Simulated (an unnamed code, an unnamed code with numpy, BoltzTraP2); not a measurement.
# KLiI2 (invented, CuAu-ordered zincblende type): polar coupling, polarons and model mobilities

Estimate the carrier mobilities of KLiI2 (invented, CuAu-ordered zincblende type) from masses, dielectric constants, phonons and deformation potentials. The cell was relaxed beforehand at this level; its volume lies 2.6 % under that of the starting entry.

Method: DFT PBEsol, scalar-relativistic, plane waves, PAW, in the unnamed code.

Report form: the programs' logs are mostly left out.

## (1) The structure

The structure is tetragonal, space group P-4m2 (No. 115). The conventional cell has a = 4.841 Å, b = 4.841 Å, c = 7.455 Å, α = 90.00°, β = 90.00°, γ = 90.00°. Li has 4 I at 2.80 Å nearest. Nearest to K lie 4 I at 3.35 Å. Nearest to I lie 2 Li at 2.80 Å and 2 K at 3.35 Å. Farther neighbours and most contacts between anions are not listed.

As a file:

```cif
data_structure
_symmetry_space_group_name_H-M 'P-4m2'
_symmetry_Int_Tables_number 115
_cell_length_a 4.8407
_cell_length_b 4.8407
_cell_length_c 7.4545
_cell_angle_alpha 90.000
_cell_angle_beta 90.000
_cell_angle_gamma 90.000
_cell_volume 174.67
loop_
_atom_site_label
_atom_site_type_symbol
_atom_site_symmetry_multiplicity
_atom_site_Wyckoff_symbol
_atom_site_fract_x
_atom_site_fract_y
_atom_site_fract_z
_atom_site_occupancy
Li1 Li 1 a 0.00000 0.00000 0.00000 1
K1 K 1 c 0.50000 0.50000 0.50000 1
I1 I 2 g 0.00000 0.50000 0.18847 1
```

## (2) Tighter thresholds

The runs that follow take small differences, which need a base closer to rest than an ordinary relaxation gives.

Input file input.yaml:

```yaml
crystal:
  lattice:
    - [4.8406521057, 0.0, 0.0]
    - [0.0, 4.8406521057, 0.0]
    - [0.0, 0.0, 7.4545418419]
  atoms:
    - { symbol: Li, position: [0.0, 0.0, 0.0] }
    - { symbol: K, position: [0.5, 0.5, 0.5] }
    - { symbol: I, position: [0.0, 0.5, 0.1884710348] }
    - { symbol: I, position: [0.5, 0.0, 0.8115289652] }
kpoints:
  mp_grid: { grid: [6, 6, 4] }
hamiltonian:
  xc: pbesol
scf:
  occupations: { method: fixed }
output:
  forces: true
  stress: true
  eigenvalues: true
relax:
  adjacent_minimum: "off"
  f_tol: 0.001
  max_steps: 60
  cell: { stress_tol: 0.01 }
```

Command:

```bash
$ dft run input.yaml --threads 2 --pin off --max-ram 5120MiB --backend cpu --events-out ev --progress --plain --runs-dir out
```

Run time: 24 s. Hardware: 2 threads of Arm Neoverse V2, shared host; peak memory 0.45 GiB; 47 s of CPU time.

Little changed from the start: no atom moved by 0.005 Å and no cell edge by 0.1 %.

This step gave:

```yaml
free_energy: -16588.6154 eV
pressure: -3.73e-4 GPa
energy_per_atom: -4147.1538 eV
volume_per_atom: 43.66 Å³
vbm_k: 0, 0, -0.5
cbm_k: 0, 0, 0
gap_on_the_ground_state_mesh: 3.696 eV
direct_gap_on_the_ground_state_mesh: 3.722 eV
```

## (3) Effective masses

The curvature is taken from levels at small steps around each extremum, in 13 directions and at two step lengths.

Input file input.yaml:

```yaml
crystal:
  lattice:
    - [4.8406302193, 0.0, 0.0]
    - [0.0, 4.8406302193, 0.0]
    - [0.0, 0.0, 7.4531039878]
  atoms:
    - { symbol: Li, position: [0.0, 0.0, 0.0] }
    - { symbol: K, position: [0.5, 0.5, 0.5] }
    - { symbol: I, position: [0.0, 0.5, 0.1883839449] }
    - { symbol: I, position: [0.5, 0.0, 0.8116160551] }
kpoints:
  mp_grid: { grid: [6, 6, 4] }
hamiltonian:
  xc: pbesol
scf:
  occupations: { method: gaussian, width: 0.01 }
  n_extra_bands: 10
output:
  eigenvalues: true
  eigenstates:
    kpoints:
      - [0.0, 0.0, 0.0]
      - [0.006163282, 0.0, 0.0]
      - [0.0, 0.006163282, 0.0]
      - [0.0, 0.0, 0.009489587]
      - [0.004358098, 0.004358098, 0.0]
      - [0.004358098, -0.004358098, 0.0]
      - [0.004358098, 0.0, 0.006710151]
      - [0.004358098, 0.0, -0.006710151]
      [... 98 more points cut here ...]
checkpoint:
  read: start.run
  write: ck
  compress: false
  write_wavefunctions: false
  write_every: 100000
```

The job ended after 32 s (2 threads; peak memory 0.56 GiB).

This step gave:

| Quantity | Value |
| --- | --- |
| energy per atom | -4147.1539 eV |
| gap | 3.696 eV |
| direct gap on the ground-state mesh | 3.723 eV |
| least direct gap at the extrema | 3.723 eV |

Principal masses from central differences at 0.008 and 0.03 1/Å; none where several bands meet, where no mass tensor could be fitted or where the gap at the point is too small for a parabola. Band extrema:

| band | point | k1 | k2 | k3 | valleys in the zone | degeneracy | E - E_VBM (eV) | direct gap there (eV) | m1 (m_e) | m2 (m_e) | m3 (m_e) | DOS mass of one valley (m_e) | conductivity mass (m_e) | non-parabolicity (1/eV) |
| --- | --- | --- | --- | --- | --- | --- | --- | --- | --- | --- | --- | --- | --- | --- |
| conduction | Γ | 0 | 0 | 0 | 1 | 1 | 3.696 | 3.723 | 0.374 | 0.4 | 0.4 | 0.391 | 0.391 | - |
| valence | Z | 0 | 0 | -0.5 | 1 | 2 | 0 | 4.754 | - | - | - | - | - | - |

The refined gap is 3.696 eV, within a few meV of the value on the ground-state mesh. Spin–orbit coupling is left out, and with these heavy atoms it can move the edges and change the masses.

## (4) Deformation potentials

Levels of different cells share no zero. Differences between bands need none; single edges are taken against the potential at the nuclei and a deep semicore band.

This step: DFT PBEsol, scalar-relativistic, plane waves, PAW (unnamed code with numpy post-processing).

This step gave:

| Property | Result |
| --- | --- |
| modulus for uniform scaling (Voigt) | 11.4 GPa |
| conduction volume potential | 1.31 eV, from the deepest semicore band |
| valence volume potential | 2.267 eV, from the deepest semicore band |
| longitudinal constants | 14.5, 14.5, 16.7 GPa, along x, y and z of the run's Cartesian frame, ions relaxed |
| effective acoustic potentials | 1.33, 2.55 eV, electrons and holes, as the scattering model takes them: the volume part, with a shear part where a uniaxial potential or b and d were obtained; below cubic symmetry the r.m.s. over the strain directions that were run, each counted once |
| bulk modulus | 10.6 GPa |
| volume deformation potential of the gap | -0.958 eV, dE_gap/dlnV |
| pressure coefficient of the gap | 31.6 meV/GPa |

Central differences at +-0.005; hydro per unit volume strain; mean over a degenerate set; potential at the nuclei: smooth potential under a Gaussian of 0.2 Å, mean over atoms; neither reference gives absolute potentials. Deformation, by row:

| strain | band | point | kx (Å⁻¹) | ky (Å⁻¹) | kz (Å⁻¹) | dE/d(strain), from the electrostatic potential at the nuclei (eV) | the same from the deepest semicore band (eV) | lowest branch less the mean (eV) | highest branch less the mean (eV) |
| --- | --- | --- | --- | --- | --- | --- | --- | --- | --- |
| hydro | conduction | Γ | 0 | 0 | 0 | -0.307 | 1.31 | - | - |
| hydro | valence | Z | 0 | 0 | -0.422 | 0.651 | 2.267 | 0 | 0 |
| xx | conduction | Γ | 0 | 0 | 0 | -0.113 | 1.876 | - | - |
| xx | valence | Z | 0 | 0 | -0.422 | 0.326 | 2.314 | -1.718 | 1.718 |
| zz | conduction | Γ | 0 | 0 | 0 | -0.703 | 0.157 | - | - |
| zz | valence | Z | 0 | 0 | -0.422 | 1.303 | 2.164 | 0 | 0 |

One per cent more volume, by uniform scaling, moves the gap of 3.70 eV by -10 meV.

## (5) Zone-centre phonons and dielectric response

Polar scattering is set by the two dielectric constants and the longitudinal optical modes, which linear response at the zone centre gives.

This step: DFT PBEsol, scalar-relativistic, plane waves, PAW (unnamed code).

input.yaml, the sections that differ from step 3:

```yaml
scf:
  occupations: { method: fixed }
output:
  eigenvalues: true
phonons:
  method: dfpt
  dielectric: true
  rigid_motions: translations
# crystal, kpoints, hamiltonian: as in step 3
# checkpoint: removed
```

The job ended after 3.7 min (2 threads; peak memory 1.8 GiB).

This step gave:

```yaml
energy_per_atom: -4147.1538 eV
point_group: -42m
direct_gap_on_the_ground_state_mesh: 3.722 eV
```

ε∞:

```
2.74 0.00 0.00
0.00 2.74 0.00
0.00 0.00 2.70
```

ε₀ (ions relaxed, fixed cell):

```
4.76 0.00 0.00
0.00 4.76 0.00
0.00 0.00 4.14
```

Born charge (rows field, columns displacement) (e), principal values of the symmetric part by kind of site:

| atom | atoms with these values | low | middle | high | mean |
| --- | --- | --- | --- | --- | --- |
| Li1 | 1 | 0.76 | 1.14 | 1.14 | 1.01 |
| K2 | 1 | 0.95 | 0.95 | 1.32 | 1.08 |
| I3 | 2 | -1.26 | -1.04 | -0.82 | -1.04 |

In full for K2:

```
0.95 0.00 0.00
0.00 0.95 0.00
0.00 0.00 1.32
```

Transverse modes. Infrared lines, with heights relative to the strongest:

| position (cm⁻¹) | label | IR intensity ((D/A)^2/amu), degenerate modes summed, relative |
| --- | --- | --- |
| 32 | E | 0.5 |
| 74 | A1 | 0.0 |
| 102 | E | 14 |
| 131 | B2 | 18 |
| 234 | E | 100 |
| 266 | B2 | 19 |

No LO-TO term; unit eigenvectors of the mass-weighted matrix. Modes at Γ, with each element's share of the kinetic energy:

| mode | frequency (cm⁻¹) | symmetry | Li % | K % | I % |
| --- | --- | --- | --- | --- | --- |
| 1 | 0.0 | - | 2 | 13 | 85 |
| 2 | 0.0 | - | 2 | 13 | 85 |
| 3 | 0.0 | - | 2 | 13 | 85 |
| 4 | 31.5 | E | 2 | 14 | 84 |
| 5 | 31.5 | E | 2 | 14 | 84 |
| 6 | 74.1 | A1 | 0 | 0 | 100 |
| 7 | 101.9 | E | 0 | 73 | 27 |
| 8 | 101.9 | E | 0 | 73 | 27 |
| 9 | 131.3 | B2 | 0 | 85 | 14 |
| 10 | 233.8 | E | 95 | 0 | 5 |
| 11 | 233.8 | E | 95 | 0 | 5 |
| 12 | 266.5 | B2 | 97 | 1 | 1 |

Displacements in mode 4 (31.5 cm⁻¹), the largest set to 1:
```
Li1  0.10  0.91  0.00
K2  -0.10 -0.91  0.00
I3  -0.08  1.00  0.00
I4   0.11 -0.77  0.00
```

Displacements in mode 7 (101.9 cm⁻¹), the largest set to 1:
```
Li1  0.00  0.01  0.00
K2   0.00  1.00  0.00
I3   0.00  0.03  0.00
I4   0.00 -0.33  0.00
```

The ions raise the dielectric constant from 2.73 to 4.55, as means over the axes. At Γ itself the modes leave out the LO-TO term; with it the longitudinal polar modes lie above their transverse partners.

## (6) Polaron and mobility models

The masses and dielectric data now enter closed formulas: Feynman's polaron for polar coupling, and, with the potentials and the stiffness, relaxation times for acoustic, polar and impurity scattering.

This step: DFT PBEsol, scalar-relativistic, plane waves, PAW (unnamed code with numpy post-processing).

Parabolic valleys; elastic rates added, polar scattering with in-scattering (Rode's ladder). Electrons at 300 K, model:

| n = N_ionised (cm^-3) | mobility (cm²/Vs) | \|S\| (uV/K) | conductivity (S/cm) | power factor (uW/cm K²) |
| --- | --- | --- | --- | --- |
| 1.00e15 | 51.9 | 950 | 0.00832 | 0.00751 |
| 1.00e16 | 50.8 | 754 | 0.0813 | 0.0463 |
| 1.00e17 | 46.2 | 564 | 0.74 | 0.236 |
| 1.00e18 | 37.9 | 382 | 6.08 | 0.885 |
| 1.00e19 | 33.2 | 198 | 53.2 | 2.09 |
| 1.00e20 | 29.8 | 65 | 477 | 2.03 |

Isotropic Froehlich model, one effective LO mode; binding, v, w, mass and radius near 0 K, while the mobility takes v and w at 300 K. Polarons, by row:

| carrier | Froehlich alpha | alpha hw (meV) | Feynman binding energy (meV) | v | w | model mass v²/w² (band masses) | radius (Å) | Hellwarth mobility at 300 K (cm²/Vs) |
| --- | --- | --- | --- | --- | --- | --- | --- | --- |
| electron | 2.03 | 56.8 | 58.7 | 3.2 | 2.67 | 1.44 | 32.6 | 32 |
| hole | 8.51 | 238 | 299 | 8.81 | 1.31 | 45 | 2.63 | 0.0897 |

300 K, model. Mobility, electron, mobility against carriers:

| carriers (cm^-3) | mobility, electron, mobility (cm²/Vs) |
| --- | --- |
| 1.0e15 | 51.9 |
| 1.0e16 | 50.8 |
| 1.0e17 | 46.2 |
| 1.0e18 | 37.9 |
| 1.0e19 | 33.2 |
| 1.0e20 | 29.8 |

Models at n = N_ionised = 1e16 cm^-3; no intervalley or optical deformation scattering. Table of electron mobility by temperature; values in cm²/Vs:

| temperature (K) | Hellwarth polaron | acoustic | polar optical | impurity | total |
| --- | --- | --- | --- | --- | --- |
| 100 | 158 | 28500 | 684 | 2410 | 412 |
| 150 | 69.5 | 15500 | 192 | 3740 | 161 |
| 200 | 47 | 10100 | 99.4 | 5200 | 90.9 |
| 300 | 32 | 5490 | 52.7 | 8400 | 50.8 |
| 400 | 26.2 | 3570 | 39.2 | 11900 | 38.3 |
| 500 | 23 | 2550 | 33 | 15700 | 32.3 |
| 700 | 19.4 | 1540 | 26.8 | 23900 | 26.1 |

Models at n = N_ionised = 1e16 cm^-3; no intervalley or optical deformation scattering. The hole mobility, Hellwarth polaron by temperature:

| temperature (K) | hole mobility, Hellwarth polaron (cm²/Vs) |
| --- | --- |
| 100 | 0.881 |
| 150 | 0.251 |
| 200 | 0.135 |
| 300 | 0.0897 |
| 400 | 0.0864 |
| 500 | 0.0899 |
| 700 | 0.0983 |

Formulas: α = (e²/4πε₀ħ)(1/ε∞ − 1/ε₀)√(m/2ħω) with the density-of-states mass of one valley; Feynman's variational v and w at temperature (Ōsaka), with Hellwarth's mobility on the conductivity mass; acoustic rate ∝ D² kT g(E)/C; Brooks–Herring impurities; elastic rates added at each energy, and the polar term solved with its in-scattering on Rode's ladder of energies E ± ħω; hydrogenic level 13.6 eV · m/ε₀² on the conductivity mass. The relaxation-time rows were computed again from the same inputs, since a first pass had left out the in-scattering and read low.

The models took:

| Property | Result |
| --- | --- |
| masses from | DFT PBEsol, scalar-relativistic, plane waves, PAW  |
| coupling from | DFT PBEsol, scalar-relativistic, plane waves, PAW  |
| ε∞ | 2.726  |
| ε static | 4.554  |
| LO energy | 27.99 meV, effective (Hellwarth-Biaggio B) |
| longitudinal modulus | 15.2 GPa |
| potential reference | deepest semicore band  |
| electron DOS mass | 0.391 m_e, one valley and band |
| electron conductivity mass | 0.391 m_e |
| electron valleys or bands | 1  |
| electron deformation potential | 1.33 eV (0.5 at least) |
| hole DOS mass | 6.87 m_e, one valley and band |
| hole conductivity mass | 5.59 m_e |
| hole valleys or bands | 2  |

## (7) Outcome

```json
{"electron polaron": "α = 2.03, binding 58.7 meV, Hellwarth mobility (polar modes) 32 cm²/Vs at 300 K", "hole polaron": "α = 8.51, binding 299 meV, Hellwarth mobility (polar modes) 0.0897 cm²/Vs at 300 K", "electron mobility, model, 300 K, 1e17 cm⁻³": "46.2 cm²/Vs"}
```

In words: The relaxation-time mobilities include in-scattering, computed again from the inputs after a first pass without it. The electron couples with intermediate strength. The hole couples strongly (α over 6): the continuum model fails near the lattice spacing, and a small polaron is likely. No relaxation-time mobility is given for the hole: its polar coupling is too strong for a scattering picture. The continuum model cannot tell whether a carrier traps itself on a few atoms, as holes do in many halides and oxides. The polaron radius of the hole lies under the size of the cell, where the continuum picture fails. Two models stand side by side: the polaron model dresses the carrier and counts polar modes alone, while the relaxation-time model keeps the bare mass and adds acoustic and impurity scattering, so their mobilities need not agree. Hellwarth's formula also reads low where kT is well under the phonon energy, by about 3kT/2ħω. For electrons at 300 K and 1e16 cm⁻³ the polar optical scattering limits the model's mobility. The pressure coefficient in the table follows from the strain along each axis, since pressure strains this cell unevenly. These are closed-form models on parabolic, isotropic bands, good for trends. They leave out intervalley, optical deformation and piezoelectric scattering, so where polar coupling is weak the mobilities can be several times too high, for holes up to ten times. Semilocal functionals usually give gaps that are too small, and light masses that are too light along with them. Spin–orbit coupling is left out, which can shift and split bands of the heavier elements. The structure was built on a prototype and is not known to exist; its stability against other structures was not tested. Below cubic symmetry pressure strains the axes unequally, so the pressure coefficient is built from the potentials along the axes and differs from −a/B.

[Launcher and loader lines and one remark on files are left out of these logs.]

[Logs are printed without paths, hosts, clocks, repeated set-up lines and the standing remarks that a program may print on its own settings, such as how far it seeks lower states.]

[Hosts, paths, dates, database ids (printed as entryN), source tags and the programs' standing remarks are cut or masked in the printed files.]
